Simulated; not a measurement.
# What NaCSeN (built on the sites of a database entry of NaCNO) distorts into, part 2 of 2

Aim: this structure of NaCSeN (built on the sites of a database entry of NaCNO) is to be tested for unstable modes, and one is followed downhill.

DFT PBEsol, scalar-relativistic, plane waves, PAW.

So far, highest frequency on the path or at a solved wavevector (cm⁻¹): step 2 (the dispersion) 2056. Also lowest frequency on the path (cm⁻¹): step 2 -29.9.

The structure was built from a prototype and need not be the compound's stable phase.

### Step 4. The mode frozen in, largest atomic shift 0.14 Å

The atoms are moved along the unstable eigenvector, the largest shift by 0.14 Å, with the cell fixed.

Input file input.yaml:

```yaml
crystal:
  lattice:
    - [-4.2125308674, 0.0, 0.0]
    - [-2.1062654337, -1.2160529151, -5.627016546]
    - [-2.1062654337, -10.9444762362, 0.0]
  atoms:
    - { symbol: Na, position: [0.3449709231, 0.4313419191, 0.840962009] }
    - { symbol: Na, position: [0.0280409863, 0.4313419191, 0.5076286757] }
    - { symbol: Na, position: [0.7185321088, 0.4313419191, 0.1742953423] }
    - { symbol: C, position: [0.9640798853, 0.0470348203, 0.9947739089] }
    - { symbol: C, position: [0.6439061041, 0.0470348203, 0.6614405755] }
    - { symbol: C, position: [0.3293008495, 0.0470348203, 0.3281072422] }
    - { symbol: "N", position: [0.8519246666, 0.2583926001, 0.9712897111] }
    - { symbol: "N", position: [0.5563379498, 0.2583926001, 0.6379563778] }
    - { symbol: "N", position: [0.2472140805, 0.2583926001, 0.3046230444] }
    - { symbol: Se, position: [0.7694324789, 0.7332306602, 0.6963077044] }
    - { symbol: Se, position: [0.4454892394, 0.7332306602, 0.3629743711] }
    - { symbol: Se, position: [0.1407705024, 0.7332306602, 0.0296410378] }
kpoints:
  mp_grid: { grid: [6, 6, 6] }
hamiltonian:
  xc: pbesol
scf:
  occupations: { method: gaussian, width: 0.02 }
output:
  forces: true
  stress: true
  eigenvalues: true
```

Started as:

```sh
$ dft run input.yaml --threads 4 --pin off --max-ram 14336MiB --backend cpu --events-out ev --progress --plain --runs-dir out
```

Numbers of over 12 decimals in the logs are rounded to 6 here.

Log:

```text
[...]
Crystal: 12 atoms, lattice volume = 259.428 Å³
Basis set: ecut = 420 eV, 5059 PW (Γ), exchange–correlation on 60×90×150 points (8 copies of the dense FFT grid, shifted against one another)
Bands: 63, of which v1, the nominal top of the filled ones, is band 51 counted from 1 (50 counted from 0)
Symmetry: 1 space group operations
[...]
k-point 0: bands = [... 47 lower, 1.8451, 1.8477, 2.1581, 2.1637, 5.5011, 5.7941, 5.8043, 6.9312, ... 5 higher]
  k-point 1: bands = [... 47 lower, 1.7959, 1.9096, 2.1123, 2.1447, 5.5399, 5.7030, 5.8740, 6.8797, ... 5 higher]
  k-point 2: bands = [... 47 lower, 1.7636, 1.9597, 1.9926, 2.1066, 5.6301, 5.6435, 5.8674, 6.9020, ... 5 higher]
  k-point 111: bands = [... 47 lower, 1.1280, 1.5381, 1.6205, 2.1598, 5.7301, 5.8401, 6.4075, 6.4809, ... 5 higher]
[key lines of the parts left out:]
SCF converged after 9 iterations
Free energy (F): -22577.178795 eV
Fermi energy:    3.971548 eV
P = ⅓ Tr σ = -0.2071 GPa (-2.071 kbar)
```

The job ended after 32 s (4 threads of Arm Neoverse V2, shared host; peak memory 1.5 GiB).

Numbers from this step:

| Quantity | Value |
| --- | --- |
| pressure | -0.2071 GPa |
| gap on the k-mesh | 3.059 eV |
| energy from the undistorted cell | -0.148 meV/atom |

The energy, extrapolated to zero smearing, is -0.15 meV/atom against the undistorted cell.

The run ends at a pressure of -0.21 GPa, with forces up to 0.27 eV/Å.

### Step 5. Energy along the mode, all amplitudes (two of the runs are shown above)

An imaginary frequency means negative curvature, so the energy should fall and then rise again as anharmonic terms take over.

Numbers from this step:

* depth at the lowest point sampled: 0.148 meV/atom
* largest atomic shift at that point: 0.14 Å

Table of energy from the parent by largest atomic shift:

```
largest atomic shift (Å)  energy from the parent (meV/atom)
                   0.000                                  0
                   0.040                             -0.021
                   0.080                             -0.073
                   0.140                             -0.148
                   0.220                              0.032
                   0.320                               1.58
                   0.450                               8.20
```

Displacement at unit largest shift by atom:

```
atom  x (Å)  y (Å)  z (Å)  size
 Na1   0.57   0.00   0.00  0.57
 Na2   0.07   0.00   0.00  0.07
 Na3  -0.64   0.00   0.00  0.64
  C4   0.45   0.00   0.00  0.45
  C5   0.06   0.00   0.00  0.06
  C6  -0.51   0.00   0.00  0.51
  N7   1.00   0.00   0.00  1.00
  N8  -0.14   0.00   0.00  0.14
  N9  -0.86   0.00   0.00  0.86
Se10   0.47   0.00   0.00  0.47
Se11   0.19   0.00   0.00  0.19
Se12  -0.67   0.00   0.00  0.67
```

The lowest of the steps tried is at 0.14 Å, 0.148 meV/atom below the parent; the bottom of the well need not coincide with a step.

### Step 6. Relaxation from the frozen mode

Starting from the lowest point found, all atoms and the cell are let go, so that strain and other modes of the same symmetry can join in.

input.yaml, as its differences from that of step 4:

```diff
@@ -23,3 +23,3 @@
 scf:
-  occupations: { method: gaussian, width: 0.02 }
+  occupations: { method: fixed }
 output:
@@ -28 +28,6 @@
   eigenvalues: true
+relax:
+  adjacent_minimum: "off"
+  f_tol: 0.002
+  max_steps: 120
+  cell: { stress_tol: 0.03 }
```

Log:

```text
[...]
Crystal: 12 atoms, lattice volume = 259.428 Å³
Basis set: ecut = 420 eV, 5059 PW (Γ), exchange–correlation on 60×90×150 points (8 copies of the dense FFT grid, shifted against one another)
Bands: 63, of which v1, the nominal top of the filled ones, is band 51 counted from 1 (50 counted from 0)
Symmetry: 1 space group operations
[...]
k-points: 112 of 216 (time reversal used)
[...]
SCF iter   1: F=—  HF=-22577.180305 eV  |F-HF|=—  |Δ(HF+E_count)|=         —  Δρ=3.46e-3  dr2=2.47e-2  ethr=1.77e-3  ⟨swp⟩=4.9  Hψ=23119  notcnv=0  defer=960
[...]
SCF iter   9: F=-22577.178795 eV  HF=-22577.178795 eV  |F-HF|=1.26e-8  |Δ(HF+E_count)|=   1.27e-8  Δρ=1.67e-6  dr2=9.39e-9  ethr=9.80e-11  ⟨swp⟩=10.8  Hψ=30983  notcnv=0
SCF 1 converged in 9 iterations: F = -22577.178795 eV  dr2 = 9.39e-9
[...]
relax step   1: F+E_penalty+E_count = -22577.17879504 eV  Δ(F+E_penalty+E_count) = +0.000e0 eV  max|allowed force component| = 2.652e-1 eV/Å  Δτ_max = 0.0000 Å  P = -0.207 GPa  Ω = 259.428 Å³  (9 SCF iters, dr2 threshold 1.00e-7 eV, accepted)
Crystal: 12 atoms, lattice volume = 259.084 Å³
Basis set: ecut = 420 eV, 5045 PW (Γ), exchange–correlation on 60×90×150 points (8 copies of the dense FFT grid, shifted against one another)
[...]
iter 1 solved again at ethr=1.16e-5 eV; its pass at ethr=3.10e-3 eV (dr2=1.19e-2 eV) is discarded
[...]
SCF iter   6: F=-22577.182719 eV  HF=-22577.182718 eV  |F-HF|=5.05e-7  |Δ(HF+E_count)|=   5.82e-7  Δρ=1.31e-5  dr2=5.54e-7  ethr=1.18e-9  ⟨swp⟩=11.2  Hψ=32167  notcnv=0
SCF 2 converged in 6 iterations: F = -22577.182719 eV  dr2 = 5.54e-7
relax step   2: F+E_penalty+E_count = -22577.18271895 eV  Δ(F+E_penalty+E_count) = -3.924e-3 eV  max|allowed force component| = 8.078e-2 eV/Å  Δτ_max = 0.0502 Å  P = -0.076 GPa  Ω = 259.084 Å³  energy of the carried Pulay correction = +3.858e-4 eV  (6 SCF iters, dr2 threshold 1.20e-6 eV, accepted)
Crystal: 12 atoms, lattice volume = 257.396 Å³
Basis set: ecut = 420 eV, 4991 PW (Γ), exchange–correlation on 60×90×150 points (8 copies of the dense FFT grid, shifted against one another)
[...]
SCF iter   8: F=-22577.205994 eV  HF=-22577.205994 eV  |F-HF|=6.48e-8  |Δ(HF+E_count)|=   1.00e-6  Δρ=9.24e-6  dr2=2.57e-7  ethr=4.00e-10  ⟨swp⟩=11.2  Hψ=34808  notcnv=0
SCF 3 converged in 8 iterations: F = -22577.205994 eV  dr2 = 2.57e-7
relax step   3: F+E_penalty+E_count = -22577.20599407 eV  Δ(F+E_penalty+E_count) = -2.328e-2 eV  max|allowed force component| = 2.534e-1 eV/Å  Δτ_max = 0.1954 Å  P = -0.266 GPa  Ω = 257.396 Å³  energy of the carried Pulay correction = +2.287e-3 eV  (8 SCF iters, dr2 threshold 4.08e-7 eV, accepted)
[... from here on, the SCF cycles and remarks between the steps are left out ...]
relax step   4: F+E_penalty+E_count = -22577.20356224 eV  Δ(F+E_penalty+E_count) = +2.432e-3 eV  max|allowed force component| = 1.494e0 eV/Å  Δτ_max = 0.1952 Å  P = -1.174 GPa  Ω = 255.826 Å³  energy of the carried Pulay correction = +4.066e-3 eV  (8 SCF iters, dr2 threshold 1.20e-6 eV, rejected (line search))
relax step   5: F+E_penalty+E_count = -22577.23272784 eV  Δ(F+E_penalty+E_count) = -2.673e-2 eV  max|allowed force component| = 4.532e-1 eV/Å  Δτ_max = 0.0976 Å  P = -0.390 GPa  Ω = 255.784 Å³  energy of the carried Pulay correction = +4.113e-3 eV  (12 SCF iters, accepted)
relax step   6: F+E_penalty+E_count = -22577.26340301 eV  Δ(F+E_penalty+E_count) = -3.068e-2 eV  max|allowed force component| = 6.874e-1 eV/Å  Δτ_max = 0.0982 Å  P = -0.641 GPa  Ω = 254.063 Å³  energy of the carried Pulay correction = +6.077e-3 eV  (7 SCF iters, dr2 threshold 1.20e-6 eV, accepted)
relax step   7: F+E_penalty+E_count = -22577.31829831 eV  Δ(F+E_penalty+E_count) = -5.490e-2 eV  max|allowed force component| = 8.210e-1 eV/Å  Δτ_max = 0.1471 Å  P = -1.093 GPa  Ω = 250.673 Å³  energy of the carried Pulay correction = +9.982e-3 eV  (8 SCF iters, dr2 threshold 1.20e-6 eV, accepted)
relax step   8: F+E_penalty+E_count = -22577.42509469 eV  Δ(F+E_penalty+E_count) = -1.068e-1 eV  max|allowed force component| = 8.042e-2 eV/Å  Δτ_max = 0.2000 Å  P = -0.097 GPa  Ω = 242.100 Å³  energy of the carried Pulay correction = +2.010e-2 eV  (9 SCF iters, dr2 threshold 1.20e-6 eV, accepted)
relax step   9: F+E_penalty+E_count = -22577.43618394 eV  Δ(F+E_penalty+E_count) = -1.109e-2 eV  max|allowed force component| = 7.182e-2 eV/Å  Δτ_max = 0.0516 Å  P = -0.052 GPa  Ω = 240.233 Å³  energy of the carried Pulay correction = +2.234e-2 eV  (8 SCF iters, dr2 threshold 4.04e-7 eV, accepted)
relax step  10: F+E_penalty+E_count = -22577.43968565 eV  Δ(F+E_penalty+E_count) = -3.502e-3 eV  max|allowed force component| = 2.445e-2 eV/Å  Δτ_max = 0.0357 Å  P = +0.018 GPa  Ω = 239.899 Å³  energy of the carried Pulay correction = +2.275e-2 eV  (7 SCF iters, dr2 threshold 3.22e-7 eV, accepted)
relax step  11: F+E_penalty+E_count = -22577.44038281 eV  Δ(F+E_penalty+E_count) = -6.972e-4 eV  max|allowed force component| = 4.319e-2 eV/Å  Δτ_max = 0.0226 Å  P = -0.011 GPa  Ω = 239.831 Å³  energy of the carried Pulay correction = +2.283e-2 eV  (8 SCF iters, dr2 threshold 3.74e-8 eV, accepted)
relax step  12: F+E_penalty+E_count = -22577.44022547 eV  Δ(F+E_penalty+E_count) = +1.573e-4 eV  max|allowed force component| = 7.833e-3 eV/Å  Δτ_max = 0.0117 Å  P = -0.001 GPa  Ω = 240.130 Å³  energy of the carried Pulay correction = +2.247e-2 eV  (6 SCF iters, dr2 threshold 1.17e-7 eV, accepted)
relax step  13: F+E_penalty+E_count = -22577.44017020 eV  Δ(F+E_penalty+E_count) = +5.527e-5 eV  max|allowed force component| = 2.528e-3 eV/Å  Δτ_max = 0.0049 Å  P = -0.001 GPa  Ω = 240.196 Å³  energy of the carried Pulay correction = +2.239e-2 eV  (8 SCF iters, dr2 threshold 3.83e-9 eV, accepted)
relax step  14: F+E_penalty+E_count = -22577.44018085 eV  Δ(F+E_penalty+E_count) = -1.065e-5 eV  max|allowed force component| = 4.648e-4 eV/Å  Δτ_max = 0.0018 Å  P = -0.001 GPa  Ω = 240.192 Å³  energy of the carried Pulay correction = +2.239e-2 eV  (7 SCF iters, dr2 threshold 3.99e-10 eV, accepted)
relax step  15: F+E_penalty+E_count = -22577.43732794 eV  Δ(F+E_penalty+E_count) = +2.853e-3 eV  max|allowed force component| = 4.547e-3 eV/Å  Δτ_max = 0.0000 Å  P = -0.028 GPa  Ω = 240.192 Å³  stress off target by 1.35e-1 GPa  SCF on the basis re-selected at this cell (its energy is not comparable with the rows above)  (9 SCF iters)
relax step  16: F+E_penalty+E_count = -22577.43963552 eV  Δ(F+E_penalty+E_count) = -2.308e-3 eV  max|allowed force component| = 2.136e-2 eV/Å  Δτ_max = 0.0194 Å  P = -0.007 GPa  Ω = 239.604 Å³  energy of the carried Pulay correction = +6.942e-4 eV  (7 SCF iters, dr2 threshold 4.56e-8 eV, accepted)
relax step  17: F+E_penalty+E_count = -22577.44006283 eV  Δ(F+E_penalty+E_count) = -4.273e-4 eV  max|allowed force component| = 5.269e-3 eV/Å  Δτ_max = 0.0032 Å  P = +0.010 GPa  Ω = 239.371 Å³  energy of the carried Pulay correction = +1.000e-3 eV  (6 SCF iters, dr2 threshold 2.85e-8 eV, accepted)
relax step  18: F+E_penalty+E_count = -22577.43995575 eV  Δ(F+E_penalty+E_count) = +1.071e-4 eV  max|allowed force component| = 1.007e-3 eV/Å  Δτ_max = 0.0021 Å  P = +0.001 GPa  Ω = 239.465 Å³  energy of the carried Pulay correction = +8.830e-4 eV  (7 SCF iters, dr2 threshold 1.74e-9 eV, accepted)
[...]
SCF iter   7: F=-22577.439338 eV  HF=-22577.439338 eV  |F-HF|=2.55e-11  |Δ(HF+E_count)|=  2.22e-10  Δρ=6.22e-8  dr2=2.16e-11  ethr=1.00e-12  ⟨swp⟩=4.0  Hψ=20944  notcnv=0
SCF 19 converged in 7 iterations: F = -22577.439338 eV  dr2 = 2.16e-11
relax step  19: F+E_penalty+E_count = -22577.43933775 eV  Δ(F+E_penalty+E_count) = +6.180e-4 eV  max|allowed force component| = 9.296e-4 eV/Å  Δτ_max = 0.0000 Å  P = -0.003 GPa  Ω = 239.465 Å³  stress off target by 2.09e-2 GPa  SCF on the basis re-selected at this cell (its energy is not comparable with the rows above)  (7 SCF iters)
[...]
SCF converged after 7 iterations
Free energy (F): -22577.439338 eV
[...]
Internal energy: -22577.439338 eV  (E = F + TS)
E sigma→0 (E₀):  -22577.439338 eV
Fermi energy:    2.824926 eV
[...]
--- Forces (eV/Å), atoms counted from 1 ---
  atom   1  Na    -0.00005262     0.00028871    -0.00009700
  atom   2  Na    -0.00026831    -0.00005090    -0.00041999
  atom   3  Na    -0.00007299    -0.00042252     0.00009481
  atom   4  C      0.00020890    -0.00036793     0.00029953
  atom   5  C      0.00025166    -0.00033505    -0.00011583
  atom   6  C      0.00054225     0.00076581     0.00055446
  atom   7  N     -0.00014713     0.00018399    -0.00092918
  atom   8  N     -0.00002016     0.00001812    -0.00024546
  atom   9  N     -0.00025937    -0.00044031    -0.00083032
  atom  10  Se    -0.00028702     0.00004596     0.00085456
  atom  11  Se     0.00020633    -0.00022978     0.00037232
  atom  12  Se    -0.00010110     0.00054447     0.00046722
  max |Σ_I F_I| component: 5.13e-6 eV/Å
--- Stress (GPa, compression-positive) ---
       -0.005335      -0.006527      -0.000806
       -0.006527       0.006687       0.017560
       -0.000806       0.017560      -0.008984
  P = ⅓ Tr σ = -0.0025 GPa (-0.025 kbar)
--- Band table (eV; the first three rows and the last of 112) ---
  k-point 0: bands = [... 47 lower, 2.5245, 2.6502, 2.7773, 2.8249, 6.3080, 6.4708, 6.5033, 6.8064, ... 8 higher]
  k-point 1: bands = [... 47 lower, 2.5013, 2.6559, 2.7706, 2.8089, 6.3215, 6.3778, 6.5744, 6.8757, ... 8 higher]
  k-point 2: bands = [... 47 lower, 2.4291, 2.6669, 2.7409, 2.7963, 6.2903, 6.3825, 6.5707, 6.9603, ... 8 higher]
  k-point 111: bands = [... 47 lower, 1.7943, 1.9418, 2.3004, 2.6231, 6.2956, 6.8342, 7.4226, 7.6655, ... 8 higher]
--- Relaxed structure (17 steps of the walk, 16 accepted, 2 SCFs on fresh bases) ---
  F+E_penalty+E_count = -22577.43933775 eV   max|allowed force component| = 9.296e-4 eV/Å   (the final SCF, on the basis selected at the relaxed cell)
  cell:  # Å, volume = 239.4646 Å³
    - [-4.044854, 0.088524, -0.074099]
    - [-2.095853, -1.572672, -5.406072]
    - [-1.792435, -11.206592, -0.750547]
  atoms:
    - { symbol: Na, position: [0.250158, 0.410438, 0.842581] }
    - { symbol: Na, position: [0.042116, 0.424956, 0.506726] }
    - { symbol: Na, position: [0.817306, 0.417521, 0.174182] }
    - { symbol: C, position: [0.927736, 0.045406, 1.002263] }
    - { symbol: C, position: [0.628869, 0.039041, 0.667537] }
    - { symbol: C, position: [0.394210, 0.057765, 0.333416] }
    - { symbol: N, position: [0.749525, 0.251295, 1.002333] }
    - { symbol: N, position: [0.603851, 0.243450, 0.665477] }
    - { symbol: N, position: [0.371604, 0.259759, 0.334244] }
    - { symbol: Se, position: [0.635062, 0.743768, 0.663600] }
    - { symbol: Se, position: [0.397586, 0.767991, 0.323683] }
    - { symbol: Se, position: [0.221977, 0.748610, -0.00604067] }
```

Wall time 13 min (4 threads); peak memory 1.5 GiB.

The steps of the relaxation:

```
step  energy less that of the first step (eV)  largest force component (eV/Å)  pressure (GPa)  volume (Å³)
   1                                   0.0000                          0.2652           -0.21       259.43
   2                                  -0.0039                          0.0808           -0.08       259.08
   3                                  -0.0272                          0.2534           -0.27       257.40
   4                                  -0.0248                          1.4944           -1.17       255.83
   5                                  -0.0539                          0.4532           -0.39       255.78
   6                                  -0.0846                          0.6874           -0.64       254.06
   7                                  -0.1395                          0.8210           -1.09       250.67
   8                                  -0.2463                          0.0804           -0.10       242.10
   9                                  -0.2574                          0.0718           -0.05       240.23
  10                                  -0.2609                          0.0245            0.02       239.90
  11                                  -0.2616                          0.0432           -0.01       239.83
  12                                  -0.2614                          0.0078            0.00       240.13
  13                                  -0.2614                          0.0025            0.00       240.20
  14                                  -0.2614                          0.0005            0.00       240.19
 15*                                  -0.2585                          0.0045           -0.03       240.19
  16                                  -0.2608                          0.0214           -0.01       239.60
  17                                  -0.2613                          0.0053            0.01       239.37
  18                                  -0.2612                          0.0010            0.00       239.46
 19*                                  -0.2605                          0.0009            0.00       239.46
```

Relaxation steps marked * repeat the geometry before them on a plane-wave basis chosen anew for their cell, so energy and pressure can jump there. Relaxation step 4 was tried and not accepted.

```
     cell as run  before   after  change
           a (Å)   4.213   4.047  -3.9 %
           b (Å)   6.130   6.008  -2.0 %
           c (Å)  11.145  11.374  +2.1 %
           α (°)   74.95   68.14  -9.1 %
           β (°)   79.11   82.12  +3.8 %
           γ (°)   69.90   68.93  -1.4 %
volume (Å³/atom)   21.62   19.96  -7.7 %
```

The atoms that moved most (Å, as changes of fractional coordinates times the final cell):

```
atom      dx      dy      dz  length
Se10   0.580   0.338  -0.022   0.672
  N9  -0.559  -0.323  -0.039   0.647
  N7   0.373  -0.346   0.023   0.509
Se12  -0.297   0.383  -0.062   0.488
Se11   0.191   0.381  -0.155   0.454
 Na1   0.424   0.006   0.119   0.441
 Na3  -0.370   0.032   0.067   0.378
  N8  -0.210  -0.281   0.057   0.355
```

The relaxed structure:

```cif
data_structure
_symmetry_space_group_name_H-M 'P 1'
_symmetry_Int_Tables_number 1
_cell_length_a 4.0465
_cell_length_b 6.0076
_cell_length_c 11.3738
_cell_angle_alpha 68.143
_cell_angle_beta 82.115
_cell_angle_gamma 68.932
_cell_volume 239.46
loop_
_atom_site_label
_atom_site_type_symbol
_atom_site_fract_x
_atom_site_fract_y
_atom_site_fract_z
_atom_site_occupancy
Na1 Na 0.25016 0.41044 0.84258 1
Na2 Na 0.04212 0.42496 0.50673 1
Na3 Na 0.81731 0.41752 0.17418 1
C4 C 0.92774 0.04541 0.00226 1
C5 C 0.62887 0.03904 0.66754 1
C6 C 0.39421 0.05777 0.33342 1
N7 N 0.74953 0.25129 0.00233 1
N8 N 0.60385 0.24345 0.66548 1
N9 N 0.37160 0.25976 0.33424 1
Se10 Se 0.63506 0.74377 0.66360 1
Se11 Se 0.39759 0.76799 0.32368 1
Se12 Se 0.22198 0.74861 0.99396 1
```

This step gave:

```
pressure          : -0.002544 GPa
gap on the k-mesh : 3.434 eV
volume per atom   : 19.96 Å³
```

The distorted start has space group P1; the relaxation ends in P1.

### Step 7. The phases reached

The phases reached along the modes that were followed are set side by side.

Energies are those of the first relaxation, on the mesh of the frozen mode; space group, volume and gap are those of the last relaxation. Phases, by row:

```
             mode frozen in  space group  energy from parent (meV/atom)  volume (Å³/atom)  gap on mesh (eV)  lowest zone-centre optical mode (cm⁻¹)  largest shift (Å)
                     parent          R3m                              0             21.62             3.082                                       –                  –
q = (0, 0, 0.333), 29i cm⁻¹           P1                         -21.86             19.96             3.434                                       –              0.749
```

### Step 8. Outcome

| Item | Value |
| --- | --- |
| unstable mode of the parent | q = (0, 0, 0.333), 29i cm⁻¹ |
| depth at the lowest point sampled | 0.148 meV/atom |
| largest atomic shift at that point | 0.14 Å |
| space group reached (within 0.01 Å) | P1 |
| energy gained over the parent (first relaxation, on the mesh of the frozen mode) | 21.9 meV/atom |
| volume per atom, phase reached | 20.0 Å³ |
| gap on the k-mesh, phase reached | 3.43 eV |

Along this mode the structure falls into P1, 21.9 meV/atom below the parent. At the parent's cell the well is 0.148 meV/atom deep on the steps tried, with its lowest point at a shift of 0.14 Å. Relaxing atoms and cell changes the gain by +21.71 meV/atom against the lowest step (energies at zero smearing). Most of the total comes from this relaxation. The modes of the phase reached were not computed on this path. How so shallow a well moves with the k mesh was not tested. Each path keeps the symmetry of its pattern, so a lower phase may lie along a pattern not tried. The program warns that the interpolation holds no quadrupole term, so branches close to Γ can be off in this crystal. The starting cell was built on a prototype and not taken from a measurement, so the phase need not exist.

[Logs are printed without paths, hosts, clocks, repeated set-up lines and the standing remarks that a program may print on its own settings, such as how far it seeks lower states.]

[Hosts, paths, dates, database ids (printed as entryN), source tags and the programs' standing remarks are cut or masked in the printed files.]
